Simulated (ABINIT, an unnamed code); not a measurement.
# CeSnS3 (Pm-3m): zone-centre phonons

Which modes does CeSnS3 (Pm-3m) have at the zone centre?

Method: DFT PBE, scalar-relativistic, plane waves, PseudoDojo norm-conserving, 4f in core pseudopotentials, in ABINIT 10.8.3.

The structure was built from a prototype and need not be the compound's stable phase.

## (1) The structure

The structure is cubic, space group Pm-3m (No. 221). The conventional cell has a = 5.483 Å, b = 5.483 Å, c = 5.483 Å, α = 90.00°, β = 90.00°, γ = 90.00°. Sn has 12 S at 3.88 Å nearest. Nearest to Ce lie 6 S at 2.74 Å. Nearest to S lie 2 Ce at 2.74 Å. Farther neighbours and most contacts between anions are not listed.

## (2) Relaxation

The harmonic expansion needs vanishing forces, and a free crystal bears no stress, so cell and atoms are brought to rest. Stress is more sensitive to the basis than forces are: the last 3 Ha under the cutoff are smoothed with ecutsm, and the cutoff is raised above that of the later runs.

The starting cell comes from a relaxation made beforehand in the unnamed code (PBE, NC, 4f in core).

The input, relax.abi:

```
# relaxation
ionmov 2
optcell 2
dilatmx 1.08
ntime 40
tolmxf 1.0d-05
tolvrs 1.0d-14
prtwf 0
prtden 0
chksymtnons 0

# basis, mesh and filling
ecut 40.0
ecutsm 3.0
ngkpt 6 6 6
nshiftk 1
shiftk 0.0 0.0 0.0
istwfk *1
occopt 3
tsmear 0.01
nband 30
nstep 100
diemac 1000000.0
prtebands 0
prtgsr 0
useylm 1

# cell and atoms
acell 10.36160032 10.36160032 10.36160032
rprim 
    1.0 0.0 0.0
    0.0 1.0 0.0
    0.0 0.0 1.0
ntypat 3
znucl 50 58 16
natom 5
typat 1 2 3 3 3
xred 
    0.0 0.0 0.0
    0.5 0.5 0.5
    0.5 0.5 0.0
    0.5 0.0 0.5
    0.0 0.5 0.5
pp_dirpath "./pseudo"
pseudos "Sn.upf, Ce.upf, S.upf"
```

Launch:

```sh
$ OMP_NUM_THREADS=1 mpirun -n 4 abinit relax.abi > relax.log
```

Numbers of over 12 decimals in the logs are rounded to 6 here.

relax.abo, the main output file:

```text
[banners, grids, parts of the stress and lines that vanish by symmetry left out]
- input  file    -> relax.abi
- output file    -> relax.abo
- root for input  files -> relaxi
[...]
Symmetries : space group Pm -3 m (#221); Bravais cP (primitive cubic)
[...]
mpw =       16974          nfft =      262144          nkpt =          20
[...]
== DATASET  1 ==================================================================
[...]
cutoff_energies: {ecut:  40.0, pawecutdg:  -1.0, }
[...]
ETOT  1  -146.37613974188    -1.464E+02 3.728E-01 4.700E+03
 ETOT  2  -147.59085913241    -1.215E+00 1.966E-02 3.562E+02
 ETOT  3  -147.63035134658    -3.949E-02 2.483E-03 1.058E+02
 ETOT  4  -147.63700198453    -6.651E-03 1.209E-03 2.890E+00
 ETOT  5  -147.63724556943    -2.436E-04 1.123E-03 4.876E-01
[...]
At SCF step   15       vres2   =  1.76E-15 < tolvrs=  1.00E-14 =>converged.
[...]
sigma(1 1)= -1.37887997E-05  sigma(3 2)=  0.00000000E+00
  sigma(2 2)= -1.37887997E-05  sigma(3 1)=  0.00000000E+00
  sigma(3 3)= -1.37887997E-05  sigma(2 1)=  0.00000000E+00
[...]
convergence: {deltae: -1.236E-11, res2:  1.763E-15, residm:  3.754E-05, diffor: null, }
etotal    :  -1.47637275E+02
[...]
ETOT  1  -147.63726372707    -1.476E+02 3.266E-05 3.930E-01
[...]
At SCF step   12       vres2   =  2.61E-16 < tolvrs=  1.00E-14 =>converged.
[...]
sigma(1 1)= -1.20917721E-05  sigma(3 2)=  0.00000000E+00
  sigma(2 2)= -1.20917721E-05  sigma(3 1)=  0.00000000E+00
  sigma(3 3)= -1.20917721E-05  sigma(2 1)=  0.00000000E+00
[...]
convergence: {deltae:  5.713E-12, res2:  2.606E-16, residm:  4.932E-06, diffor: null, }
etotal    :  -1.47637293E+02
[...]
ETOT  1  -147.63587411346    -1.476E+02 6.138E-05 2.001E+01
[...]
At SCF step   13       vres2   =  1.08E-15 < tolvrs=  1.00E-14 =>converged.
[...]
sigma(1 1)= -1.40656595E-07  sigma(3 2)=  0.00000000E+00
  sigma(2 2)= -1.40656595E-07  sigma(3 1)=  0.00000000E+00
  sigma(3 3)= -1.40656595E-07  sigma(2 1)=  0.00000000E+00
[...]
convergence: {deltae:  3.297E-12, res2:  1.083E-15, residm:  2.339E-05, diffor: null, }
etotal    :  -1.47637353E+02
[...]
ETOT  1  -147.63735319300    -1.476E+02 1.986E-05 2.888E-03
[...]
ETOT  9  -147.63735340841    -3.268E-12 1.853E-06 1.098E-13
 ETOT 10  -147.63735340841    -5.514E-12 8.846E-06 3.336E-15
 At SCF step   10       vres2   =  3.34E-15 < tolvrs=  1.00E-14 =>converged.
[...]
sigma(1 1)= -1.47810401E-09  sigma(3 2)=  0.00000000E+00
  sigma(2 2)= -1.47810401E-09  sigma(3 1)=  0.00000000E+00
  sigma(3 3)= -1.47810401E-09  sigma(2 1)=  0.00000000E+00
[...]
convergence: {deltae: -5.514E-12, res2:  3.336E-15, residm:  8.846E-06, diffor: null, }
etotal    :  -1.47637353E+02
[...]
At Broyd/MD step   4, gradients are converged :
[...]
sigma(1 1)= -1.47810401E-09  sigma(3 2)=  0.00000000E+00
  sigma(2 2)= -1.47810401E-09  sigma(3 1)=  0.00000000E+00
  sigma(3 3)= -1.47810401E-09  sigma(2 1)=  0.00000000E+00
[...]
- sigma(1 1)= -4.34873213E-05  sigma(3 2)=  0.00000000E+00
- sigma(2 2)= -4.34873213E-05  sigma(3 1)=  0.00000000E+00
- sigma(3 3)= -4.34873213E-05  sigma(2 1)=  0.00000000E+00
[...]
fcart     -0.0000000000E+00 -0.0000000000E+00 -0.0000000000E+00
           strten     -1.4781040085E-09 -1.4781040081E-09 -1.4781040090E-09
================================================================================

[key lines of the parts left out:]
pressure_GPa:   4.3487E-05
Total energy (etotal) [Ha]= -1.47637353408412E+02
```

Wall time 7 min (4 MPI ranks of Arm Neoverse V1, shared host).

The steps of the relaxation:

```tsv
step	energy less that of the first step (eV)	largest force (eV/Å)	volume (Å³)
1	0.0000	0.0000	164.85
2	-0.0005	0.0000	165.05
3	-0.0021	0.0000	166.53
4	-0.0021	0.0000	166.55
```

```tsv
conventional cell, symmetrised	before	after	change
a (Å)	5.483	5.502	+0.3 %
b (Å)	5.483	5.502	+0.3 %
c (Å)	5.483	5.502	+0.3 %
volume (Å³/atom)	32.97	33.31	+1.0 %
```

Final coordinates:

```cif
data_structure
_symmetry_space_group_name_H-M 'P 1'
_symmetry_Int_Tables_number 1
_cell_length_a 5.5019
_cell_length_b 5.5019
_cell_length_c 5.5019
_cell_angle_alpha 90.000
_cell_angle_beta 90.000
_cell_angle_gamma 90.000
_cell_volume 166.55
loop_
_atom_site_label
_atom_site_type_symbol
_atom_site_fract_x
_atom_site_fract_y
_atom_site_fract_z
_atom_site_occupancy
Sn1 Sn 0.00000 0.00000 0.00000 1
Ce2 Ce 0.50000 0.50000 0.50000 1
S3 S 0.50000 0.50000 0.00000 1
S4 S 0.50000 0.00000 0.50000 1
S5 S 0.00000 0.50000 0.50000 1
```

This step gave:

```
volume per atom   : 33.31 Å³
pressure          : 4.35e-5 GPa
gap on the k-mesh : 0 eV
```

The volume changes by +1.0 % from the cell with which this run began.

## (3) Self-consistent run for the response

The response is built on these wavefunctions, so the potential is converged far more tightly than an energy would need. Occupations are smeared.

The input, gs.abi:

```
# ground state
tolvrs 1.0d-16
prtden 1
prtwf 1

# basis, mesh and filling
ecut 32.0
ngkpt 6 6 6
nshiftk 1
shiftk 0.0 0.0 0.0
istwfk *1
occopt 3
tsmear 0.01
nband 30
nstep 100
diemac 1000000.0
prtebands 0
prtgsr 0
useylm 1

# cell and atoms
acell 10.39710422 10.39710422 10.39710422
rprim 
    1.0 0.0 0.0
    0.0 1.0 0.0
    0.0 0.0 1.0
ntypat 3
znucl 50 58 16
natom 5
typat 1 2 3 3 3
xred 
    0.0 0.0 0.0
    0.5 0.5 0.5
    0.5 0.5 0.0
    0.5 0.0 0.5
    0.0 0.5 0.5
pp_dirpath "./pseudo"
pseudos "Sn.upf, Ce.upf, S.upf"
```

Launch:

```sh
$ OMP_NUM_THREADS=1 mpirun -n 4 abinit gs.abi > gs.log
```

gs.abo, the main output file:

```text
[banners, grids, parts of the stress and lines that vanish by symmetry left out]
- input  file    -> gs.abi
- output file    -> gs.abo
- root for input  files -> gsi
[...]
Symmetries : space group Pm -3 m (#221); Bravais cP (primitive cubic)
[...]
mpw =        9808          nfft =      157464          nkpt =          20
[...]
== DATASET  1 ==================================================================
[...]
cutoff_energies: {ecut:  32.0, pawecutdg:  -1.0, }
[...]
ETOT  1  -146.45264591689    -1.465E+02 3.904E-01 2.567E+03
 ETOT  2  -147.60185551202    -1.149E+00 1.245E-02 1.669E+02
 ETOT  3  -147.63035523359    -2.850E-02 2.105E-03 5.993E+01
 ETOT  4  -147.63634892298    -5.994E-03 9.335E-04 3.751E+00
 ETOT  5  -147.63680142784    -4.525E-04 6.120E-04 8.113E-01
[...]
ETOT 15  -147.63688708131    -1.734E-12 2.479E-05 3.350E-16
 ETOT 16  -147.63688708131    -1.819E-12 1.302E-05 2.369E-17
 At SCF step   16       vres2   =  2.37E-17 < tolvrs=  1.00E-16 =>converged.
[...]
sigma(1 1)=  7.56449280E-06  sigma(3 2)=  0.00000000E+00
  sigma(2 2)=  7.56449280E-06  sigma(3 1)=  0.00000000E+00
  sigma(3 3)=  7.56449280E-06  sigma(2 1)=  0.00000000E+00
[...]
convergence: {deltae: -1.819E-12, res2:  2.369E-17, residm:  1.302E-05, diffor: null, }
etotal    :  -1.47636887E+02
[...]
sigma(1 1)=  7.56449280E-06  sigma(3 2)=  0.00000000E+00
  sigma(2 2)=  7.56449280E-06  sigma(3 1)=  0.00000000E+00
  sigma(3 3)=  7.56449280E-06  sigma(2 1)=  0.00000000E+00
[...]
- sigma(1 1)=  2.22555062E-01  sigma(3 2)=  0.00000000E+00
- sigma(2 2)=  2.22555062E-01  sigma(3 1)=  0.00000000E+00
- sigma(3 3)=  2.22555062E-01  sigma(2 1)=  0.00000000E+00
[...]
fcart     -0.0000000000E+00 -0.0000000000E+00 -0.0000000000E+00
           strten      7.5644928046E-06  7.5644928046E-06  7.5644928046E-06
================================================================================

[key lines of the parts left out:]
pressure_GPa:  -2.2256E-01
```

The job ended after 94 s (4 MPI ranks).

This step gave:

| Item | Value |
| --- | --- |
| pressure | -0.2226 GPa |

The cell stands at -0.22 GPa: the relaxation ran with a smoothed and higher cutoff, and the difference is a stress of the finite basis.

(Part 1 of 5 ends here.)

[Host names and launcher messages were left out of these logs when they were recorded.]

[Logs are printed without paths, hosts, clocks, repeated set-up lines and the standing remarks that a program may print on its own settings, such as how far it seeks lower states.]

[Hosts, paths, dates, database ids (printed as entryN), source tags and the programs' standing remarks are cut or masked in the printed files.]
